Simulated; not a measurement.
# Simulated STM of Au(310), part 3 of 4

Aim: Tersoff-Hamann images and vacuum spectra of Au(310).

Plane-wave DFT, PBE-D3(BJ), built-in PAW (the session's first sound run).

So far, work function, upper face (eV): step 2 (relaxation) 5.04; step 3 (images and spectra) 5.05.

## Step 4: Another functional: hamiltonian.xc = "r2scan"

This step: plane-wave DFT, r2SCAN, built-in PAW; Tersoff-Hamann images, but for the change named below.

The geometry is kept and the functional is r2SCAN; other changes against the main runs: but for the change named below files, cutoff 420 → 500 and no dispersion term, which doesn't act on the electrons.

File input.yaml:

```yaml
crystal:
  lattice:
    - [4.08, 0.0, 0.0]
    - [0.0, 6.45104643, 0.0]
    - [0.0, 0.0, 25.3863603548]
  atoms:
    - { symbol: Au, position: [0.5, 0.9, 0.3348254685] }
    - { symbol: Au, position: [0.0, 0.2, 0.3602369349] }
    - { symbol: Au, position: [0.5, 0.5, 0.3856484013] }
    - { symbol: Au, position: [0.0, 0.8, 0.4110598677] }
    - { symbol: Au, position: [0.5, 0.1045933135, 0.4380103046] }
    - { symbol: Au, position: [0.0, 0.4061151731, 0.4634627082] }
    - { symbol: Au, position: [0.5, 0.7100868643, 0.4904464991] }
    - { symbol: Au, position: [0.0, 0.0050517856, 0.516560686] }
    - { symbol: Au, position: [0.5, 0.3034604754, 0.5410955207] }
    - { symbol: Au, position: [0.0, 0.6009120155, 0.5653325459] }
    - { symbol: Au, position: [0.5, 0.9247622694, 0.5965085554] }
    - { symbol: Au, position: [0.0, 0.2134140497, 0.6253106839] }
    - { symbol: Au, position: [0.5, 0.5039395766, 0.6440772731] }
    - { symbol: Au, position: [0.0, 0.7960006317, 0.6640084995] }
kpoints:
  mp_grid: { grid: [14, 10, 1] }
hamiltonian:
  xc: r2scan
scf:
  occupations: { method: fermi_dirac, width: 0.05 }
  convergence: { dr2_threshold: 1.0e-09 }
  n_extra_bands: 28
efield:
  axis: 3
  dipole_correction: true
  ramp_position: 0.97
  ramp_width: 0.06
output:
  band_densities: [{ e_range: [-0.5, 0] }, { e_range: [0, 0.5] }]
  write_potential: true
  write_density: true
  volumetric_format: npy
```

Launch:

```sh
$ dft run input.yaml --threads 4 --pin off --max-ram 12288MiB --backend cpu --events-out ev --progress --plain --runs-dir out
```

Numbers of over 12 decimals in the logs are rounded to 6 here.

The log of the run:

```text
[...]
Crystal: 14 atoms, lattice volume = 668.176 Å³
Basis set: ecut = 500 eV, 16981 PW (Γ), exchange–correlation on 120×192×768 points (64 copies of the dense FFT grid, shifted against one another)
Bands: 161, of which v1, the nominal top of the filled ones, is band 133 counted from 1 (132 counted from 0)
Symmetry: 2 space group operations
[...]
k-points: 48 of 140 (time reversal used)
[...]
SCF iter   1: F=—  HF=-184285.487966 eV  |F-HF|=—  |Δ(HF+E_count)|=         —  Δρ=8.92e-3  dr2=8.43e-1  dr2_τ=5.04e-2  ethr=1.77e-3  p=-0.004 e·Å  D=-9.63e-4 V/Å  ΔV_dip=0.02 eV  dr2_dipole=3.70e-3  V_vac-E_F(+/−)=4.88/4.86 eV  ⟨swp⟩=6.8  Hψ=31056  notcnv=0  defer=539
[...]
SCF iter  12: F=-184285.412360 eV  HF=-184285.412360 eV  |F-HF|=5.24e-10  |Δ(HF+E_count)|=   1.19e-9  Δρ=7.84e-8  dr2=4.21e-10  dr2_τ=4.18e-12  ethr=1.00e-12  p=-0.008 e·Å  D=-2.05e-3 V/Å  ΔV_dip=0.05 eV  dr2_dipole=7.10e-12  V_vac-E_F(+/−)=5.06/5.01 eV  ⟨swp⟩=5.6  Hψ=19577  notcnv=0
SCF 1 converged in 12 iterations: F = -184285.412360 eV  dr2 = 4.21e-10
[...]
SCF converged after 12 iterations
an eigenvalue changed by more than its tolerance at an iteration that met the thresholds in force, so the SCF went on 2 times, its first undamped step at iteration 11: the last check found none over its tolerance
Free energy (F): -184285.412360 eV
[...]
Internal energy: -184285.376104 eV  (E = F + TS)
E sigma→0 (E₀):  -184285.394232 eV
Entropy (-TS):   -0.036256 eV (-2.590 meV/atom)
Fermi energy:    3.993310 eV
Dipole field:    D = -0.002055 V/Å  (p = -0.007588 e·Å, saw-weighted, corrected)
Work function:   Φ+ = 5.0592 eV   Φ− = 5.0070 eV
[...]
--- Band table (eV; the first three rows and the last of 48) ---
  k-point 0: bands = [... 129 lower, 2.4453, 2.6291, 2.8800, 3.4895, 3.6042, 4.7136, 5.1240, 5.4831, ... 24 higher]
  k-point 1: bands = [... 129 lower, 2.6008, 2.7641, 2.8777, 3.1183, 4.2113, 4.3274, 5.1465, 5.9243, ... 24 higher]
  k-point 2: bands = [... 129 lower, 2.4243, 2.5527, 3.0556, 3.6665, 3.8120, 4.9239, 5.3184, 5.8030, ... 24 higher]
  k-point 47: bands = [... 129 lower, 2.6118, 2.9711, 2.9915, 3.1341, 3.2233, 4.0314, 4.0539, 4.7459, ... 24 higher]
--- Band densities, each state counted as filled ---
  window                                       electrons  max residual (eV)  cut levels
  e_range: [-0.5, 0]                            2.142857             1.6e-6           0
  e_range: [0, 0.5]                             1.928571             1.0e-4           0
```

It took 9.9 min on 4 threads of Arm Neoverse V1, shared host; peak memory 8.1 GiB; 39 min of CPU time.

Numbers from this step:

* energy at zero smearing: -184285.3942 eV
* work function, upper face: 5.059 eV
* work function, lower face: 5.007 eV
* dipole along the normal: -0.007588 e·Å
* decay constant at -0.5 V: 1.256 Å⁻¹
* decay constant at +0.5 V: 1.245 Å⁻¹
* step between the vacuum levels: 0.05217 eV

Tip height over the top atom over a1 and a2. Constant current at the density 1.652e-04 e/Å^3, sample bias -0.5 V.

Values in Å, 12 rows by 16 columns, each cell a mean:
```
2.77 2.75 2.72 2.68 2.61 2.55 2.48 2.43 2.42 2.45 2.51 2.58 2.64 2.70 2.74 2.76
2.86 2.85 2.81 2.77 2.71 2.64 2.58 2.53 2.52 2.55 2.61 2.67 2.74 2.79 2.83 2.85
2.86 2.85 2.82 2.78 2.72 2.66 2.60 2.56 2.55 2.57 2.62 2.69 2.75 2.80 2.84 2.86
2.78 2.77 2.74 2.70 2.65 2.60 2.56 2.53 2.52 2.54 2.58 2.63 2.68 2.72 2.75 2.77
2.61 2.60 2.58 2.56 2.54 2.51 2.49 2.48 2.47 2.48 2.50 2.52 2.55 2.57 2.59 2.61
2.38 2.39 2.39 2.39 2.40 2.41 2.42 2.42 2.42 2.42 2.41 2.40 2.40 2.39 2.39 2.38
2.18 2.19 2.22 2.25 2.28 2.31 2.33 2.34 2.35 2.34 2.32 2.29 2.26 2.23 2.20 2.19
2.09 2.10 2.12 2.15 2.17 2.20 2.22 2.23 2.24 2.23 2.21 2.19 2.16 2.13 2.11 2.10
2.12 2.11 2.11 2.11 2.11 2.11 2.11 2.11 2.11 2.11 2.11 2.11 2.11 2.11 2.11 2.12
2.21 2.21 2.19 2.16 2.13 2.09 2.07 2.05 2.04 2.06 2.08 2.11 2.14 2.17 2.20 2.21
2.39 2.38 2.35 2.31 2.25 2.20 2.15 2.11 2.10 2.12 2.17 2.22 2.28 2.33 2.36 2.39
2.60 2.59 2.55 2.51 2.45 2.38 2.32 2.27 2.26 2.29 2.35 2.41 2.48 2.53 2.57 2.59
```
Columns: a1 from 0 to 0.967; rows upwards: a2 from 0 to 0.958.

Tip height over the top atom over a1 and a2. Constant current at the density 1.370e-04 e/Å^3, sample bias +0.5 V.

Ten even steps from '_' (1.87 Å) to '@' (2.89 Å):
```
%%%%%%%%%%######****++++++==========++++++****######%%%%%%%%
@@@@@@%%%%%%%%######****++++++++++++++****######%%%%%%%%@@@@
@@@@@@@@@@@@%%%%%%####******************####%%%%%%@@@@@@@@@@
@@@@@@@@@@@@@@%%%%%%####**************####%%%%%%@@@@@@@@@@@@
@@@@@@@@@@@@@@%%%%%%######**********######%%%%%%@@@@@@@@@@@@
@@@@@@@@@@@@@@%%%%%%######**********######%%%%%%@@@@@@@@@@@@
@@@@@@@@@@%%%%%%%%######**************######%%%%%%%%@@@@@@@@
@@@@%%%%%%%%%%%%######******************######%%%%%%%%%%%%@@
%%%%%%%%%%########**************************########%%%%%%%%
############**************++++++++++**************##########
**************++++++++++++++++++++++++++++++++++************
++++++++++++++++++++++++++++++++++++++++++++++++++++++++++++
============================================================
------------------------==============----------------------
::::::::::::::::------------------------------::::::::::::::
::::::::::::::::::::::::::::::::::::::::::::::::::::::::::::
::::::::::::......................................::::::::::
::::::::::..............______________..............::::::::
::::::::::::........______________________........::::::::::
--------::::::::......__________________......::::::::------
======--------::::::....______________....::::::--------====
++++++++======------::::..............::::------======++++++
**********++++++====------::::::::::------====++++++********
##########******++++======----------======++++******########
```
Columns: a1 from 0 to 0.967; rows upwards: a2 from 0 to 0.958.

The work function comes to 5.06 eV, +0.01 eV from the first level.

## Step 5: Another functional: hamiltonian.xc = "rpbe"

This step: plane-wave DFT, RPBE, built-in PAW; Tersoff-Hamann images, but for the change named below.

The geometry is kept and the functional is RPBE; other changes against the main runs: but for the change named below files and no dispersion term, which doesn't act on the electrons.

input.yaml, as its differences from that of step 4:

```diff
@@ -23,3 +23,3 @@
 hamiltonian:
-  xc: r2scan
+  xc: rpbe
 scf:
```

The log of the run:

```text
[...]
Crystal: 14 atoms, lattice volume = 668.176 Å³
Basis set: ecut = 420 eV, 13061 PW (Γ)
Bands: 161, of which v1, the nominal top of the filled ones, is band 133 counted from 1 (132 counted from 0)
Symmetry: 2 space group operations
[...]
k-points: 48 of 140 (time reversal used)
[...]
SCF iter   1: F=—  HF=-184286.207079 eV  |F-HF|=—  |Δ(HF+E_count)|=         —  Δρ=3.20e-3  dr2=5.22e-1  ethr=1.77e-3  p=-0.004 e·Å  D=-9.63e-4 V/Å  ΔV_dip=0.02 eV  dr2_dipole=3.57e-3  V_vac-E_F(+/−)=4.55/4.52 eV  ⟨swp⟩=6.8  Hψ=31002  notcnv=0  defer=485
[...]
SCF iter  10: F=-184286.193469 eV  HF=-184286.193469 eV  |F-HF|=2.62e-10  |Δ(HF+E_count)|=   3.67e-9  Δρ=9.71e-8  dr2=6.40e-11  ethr=1.00e-12  p=-0.007 e·Å  D=-1.95e-3 V/Å  ΔV_dip=0.05 eV  dr2_dipole=4.96e-13  V_vac-E_F(+/−)=4.87/4.82 eV  ⟨swp⟩=16.9  Hψ=31392  notcnv=0
SCF 1 converged in 10 iterations: F = -184286.193469 eV  dr2 = 6.40e-11
[...]
SCF converged after 10 iterations
Free energy (F): -184286.193469 eV
[...]
Internal energy: -184286.153795 eV  (E = F + TS)
E sigma→0 (E₀):  -184286.173632 eV
Entropy (-TS):   -0.039675 eV (-2.834 meV/atom)
Fermi energy:    4.212919 eV
Dipole field:    D = -0.001946 V/Å  (p = -0.007186 e·Å, saw-weighted, corrected)
Work function:   Φ+ = 4.8727 eV   Φ− = 4.8233 eV
[...]
--- Band table (eV; the first three rows and the last of 48) ---
  k-point 0: bands = [... 129 lower, 2.8219, 2.9945, 3.1787, 3.7587, 3.8699, 4.8999, 5.3114, 5.6393, ... 24 higher]
  k-point 1: bands = [... 129 lower, 2.9665, 3.0747, 3.1625, 3.3990, 4.4394, 4.5520, 5.2971, 6.0725, ... 24 higher]
  k-point 2: bands = [... 129 lower, 2.7815, 2.9207, 3.3405, 3.9062, 4.0468, 5.1026, 5.4608, 5.9516, ... 24 higher]
  k-point 47: bands = [... 129 lower, 2.9419, 3.2622, 3.2816, 3.4102, 3.4954, 4.2200, 4.2405, 4.9525, ... 24 higher]
--- Band densities, each state counted as filled ---
  window                                       electrons  max residual (eV)  cut levels
  e_range: [-0.5, 0]                            2.442857             3.8e-6           0
  e_range: [0, 0.5]                             2.014286             1.6e-4           0
```

It took 4.8 min on 4 threads; peak memory 5.8 GiB; 19 min of CPU time.

Numbers from this step:

- energy at zero smearing: -184286.1736 eV
- work function, upper face: 4.873 eV
- work function, lower face: 4.823 eV
- dipole along the normal: -0.007186 e·Å
- decay constant at -0.5 V: 1.206 Å⁻¹
- decay constant at +0.5 V: 1.192 Å⁻¹
- step between the vacuum levels: 0.04940 eV

Tip height over the top atom over a1 and a2. Constant current at the density 2.065e-04 e/Å^3, sample bias -0.5 V.

Values in Å, 12 rows by 16 columns, each cell a mean:
```
2.77 2.75 2.72 2.67 2.61 2.53 2.46 2.41 2.40 2.43 2.49 2.57 2.64 2.70 2.74 2.76
2.87 2.86 2.83 2.78 2.72 2.65 2.58 2.52 2.51 2.55 2.61 2.68 2.75 2.80 2.84 2.87
2.89 2.87 2.84 2.80 2.74 2.67 2.60 2.55 2.54 2.57 2.63 2.70 2.76 2.82 2.86 2.88
2.80 2.79 2.76 2.72 2.67 2.61 2.56 2.52 2.51 2.54 2.58 2.64 2.69 2.74 2.78 2.80
2.62 2.62 2.60 2.57 2.54 2.51 2.48 2.47 2.46 2.47 2.49 2.52 2.55 2.58 2.61 2.62
2.38 2.38 2.38 2.39 2.39 2.40 2.41 2.41 2.41 2.41 2.40 2.40 2.39 2.38 2.38 2.38
2.15 2.16 2.19 2.23 2.27 2.30 2.33 2.34 2.34 2.34 2.31 2.28 2.25 2.21 2.18 2.15
2.06 2.07 2.09 2.13 2.16 2.19 2.22 2.24 2.24 2.23 2.21 2.18 2.15 2.11 2.08 2.06
2.10 2.09 2.09 2.09 2.10 2.10 2.11 2.11 2.11 2.11 2.10 2.10 2.09 2.09 2.09 2.10
2.21 2.20 2.18 2.15 2.11 2.08 2.05 2.03 2.02 2.03 2.06 2.09 2.13 2.16 2.19 2.21
2.40 2.39 2.36 2.31 2.25 2.19 2.13 2.08 2.07 2.10 2.16 2.22 2.28 2.34 2.38 2.40
2.63 2.61 2.58 2.53 2.47 2.39 2.32 2.27 2.26 2.29 2.35 2.43 2.50 2.56 2.60 2.62
```
Columns: a1 from 0 to 0.967; rows upwards: a2 from 0 to 0.978.

Tip height over the top atom over a1 and a2. Constant current at the density 1.745e-04 e/Å^3, sample bias +0.5 V.

Values in Å, 12 rows by 16 columns, each cell a mean:
```
2.77 2.76 2.72 2.66 2.59 2.49 2.40 2.33 2.31 2.36 2.44 2.54 2.62 2.69 2.74 2.77
2.90 2.88 2.85 2.80 2.72 2.64 2.55 2.49 2.47 2.52 2.59 2.68 2.76 2.82 2.87 2.89
2.93 2.92 2.88 2.83 2.76 2.68 2.61 2.55 2.53 2.57 2.64 2.72 2.80 2.86 2.90 2.92
2.87 2.85 2.82 2.77 2.71 2.64 2.58 2.53 2.52 2.55 2.61 2.68 2.74 2.80 2.84 2.86
2.71 2.70 2.67 2.64 2.59 2.54 2.50 2.47 2.47 2.48 2.52 2.56 2.61 2.65 2.69 2.71
2.48 2.47 2.46 2.44 2.42 2.41 2.40 2.39 2.39 2.39 2.40 2.42 2.43 2.45 2.47 2.48
2.22 2.22 2.23 2.24 2.25 2.26 2.28 2.28 2.29 2.28 2.27 2.26 2.24 2.23 2.23 2.22
2.05 2.05 2.06 2.07 2.09 2.10 2.12 2.13 2.13 2.13 2.11 2.10 2.08 2.07 2.06 2.05
2.03 2.02 2.00 1.98 1.96 1.95 1.94 1.93 1.93 1.93 1.94 1.95 1.97 1.99 2.01 2.02
2.12 2.11 2.07 2.02 1.95 1.88 1.82 1.77 1.76 1.79 1.85 1.92 1.99 2.05 2.09 2.12
2.35 2.33 2.29 2.22 2.13 2.03 1.93 1.85 1.83 1.88 1.98 2.08 2.18 2.25 2.31 2.34
2.61 2.60 2.56 2.49 2.41 2.31 2.21 2.13 2.11 2.17 2.26 2.36 2.45 2.53 2.58 2.61
```
Columns: a1 from 0 to 0.967; rows upwards: a2 from 0 to 0.978.

The work function comes to 4.87 eV, -0.18 eV from the first level.

## Step 6: A changed input

This step: plane-wave DFT, PBE-D3(BJ), built-in PAW; Tersoff-Hamann images.

A run with a changed input: it repeats the earlier run that gave the images with kpoints.mp_grid.grid from [14, 10, 1] to [4, 3, 1]; its output block differs too.

input.yaml, as its differences from that of step 5:

```diff
@@ -21,5 +21,6 @@
 kpoints:
-  mp_grid: { grid: [14, 10, 1] }
+  mp_grid: { grid: [4, 3, 1] }
 hamiltonian:
-  xc: rpbe
+  xc: pbe
+  dispersion: d3bj
 scf:
```

The log of the run:

```text
[...]
Crystal: 14 atoms, lattice volume = 668.176 Å³
Basis set: ecut = 420 eV, 13061 PW (Γ)
Bands: 161, of which v1, the nominal top of the filled ones, is band 133 counted from 1 (132 counted from 0)
Symmetry: 2 space group operations
[...]
k-points: 6 of 12 (time reversal used)
[...]
SCF iter   1: F=—  HF=-184094.233400 eV  |F-HF|=—  |Δ(HF+E_count)|=         —  Δρ=2.65e-3  dr2=6.04e-1  ethr=1.77e-3  p=-0.004 e·Å  D=-9.63e-4 V/Å  ΔV_dip=0.02 eV  dr2_dipole=2.26e-3  V_vac-E_F(+/−)=4.62/4.60 eV  ⟨swp⟩=6.8  Hψ=3824  notcnv=0  defer=59
[...]
SCF iter  11: F=-184094.219460 eV  HF=-184094.219460 eV  |F-HF|=6.40e-10  |Δ(HF+E_count)|=   1.02e-9  Δρ=1.43e-7  dr2=2.06e-10  ethr=1.00e-12  p=-0.007 e·Å  D=-1.80e-3 V/Å  ΔV_dip=0.05 eV  dr2_dipole=5.93e-12  V_vac-E_F(+/−)=5.01/4.96 eV  ⟨swp⟩=18.3  Hψ=4277  notcnv=0
SCF 1 converged in 11 iterations: F = -184094.219460 eV  dr2 = 2.06e-10
[...]
SCF converged after 11 iterations
Free energy (F): -184094.219460 eV
[...]
Internal energy: -184094.177725 eV  (E = F + TS)
E sigma→0 (E₀):  -184094.198592 eV
Entropy (-TS):   -0.041735 eV (-2.981 meV/atom)
Fermi energy:    4.094493 eV
Dipole field:    D = -0.001805 V/Å  (p = -0.006666 e·Å, saw-weighted, corrected)
Work function:   Φ+ = 5.0098 eV   Φ− = 4.9640 eV
[...]
--- Band table (eV; the first three rows and the last of 6) ---
  k-point 0: bands = [... 129 lower, 2.6956, 2.8658, 3.0334, 3.6032, 3.7135, 4.7454, 5.1436, 5.4783, ... 24 higher]
  k-point 1: bands = [... 129 lower, 2.6587, 2.7439, 3.0533, 3.5071, 4.8523, 4.9920, 5.4578, 6.1966, ... 24 higher]
  k-point 2: bands = [... 129 lower, 3.2803, 3.3383, 3.4117, 3.7922, 4.2456, 4.2745, 4.9819, 5.5339, ... 24 higher]
  k-point 5: bands = [... 129 lower, 2.7256, 3.1704, 3.1719, 3.7283, 3.7411, 4.1258, 4.1428, 5.1778, ... 24 higher]
--- Band densities, each state counted as filled ---
  window                                       electrons  max residual (eV)  cut levels
  e_range: [-0.5, 0]                            1.666667             1.8e-6           0
  e_range: [0, 0.5]                             3.000000             1.5e-5           0
```

Elapsed: 32 s, on 4 threads; peak memory 2.3 GiB; 2.1 min of CPU time.

| quantity | this run | earlier run | difference |
| --- | --- | --- | --- |
| work function, upper face (eV) | 5.010 | 5.051 | -0.041 |
| work function, lower face (eV) | 4.964 | 5.000 | -0.036 |
| dipole along the normal (e·Å) | -0.006666 | -0.007407 | 7.4e-4 |
| decay constant at -0.5 V (Å⁻¹) | 1.250 | 1.232 | 0.018 |
| corrugation at -0.5 V, setpoint from 2.5 Å (Å) | 0.9736 | 0.8668 | 0.11 |
| decay constant at +0.5 V (Å⁻¹) | 1.216 | 1.218 | -0.0020 |
| corrugation at +0.5 V, setpoint from 2.5 Å (Å) | 0.9106 | 1.166 | -0.26 |

What moves beyond 0.01 in its unit (for the dipole 0.5 % and 5e-5 e·Å, for corrugations under 0.1 Å a tenth of their size): corrugation at +0.5 V, setpoint from 2.5 Å (-0.255 Å), dipole along the normal (+0.000741 e·Å), corrugation at -0.5 V, setpoint from 2.5 Å (+0.107 Å), work function, upper face (-0.0413 eV) and work function, lower face (-0.0362 eV), among others.

The change shows in the results, which are not taken further.

(Part 3 of 4 ends here.)

[Logs are printed without paths, hosts, clocks, repeated set-up lines and the standing remarks that a program may print on its own settings, such as how far it seeks lower states.]

[Hosts, paths, dates, database ids (printed as entryN), source tags and the programs' standing remarks are cut or masked in the printed files.]
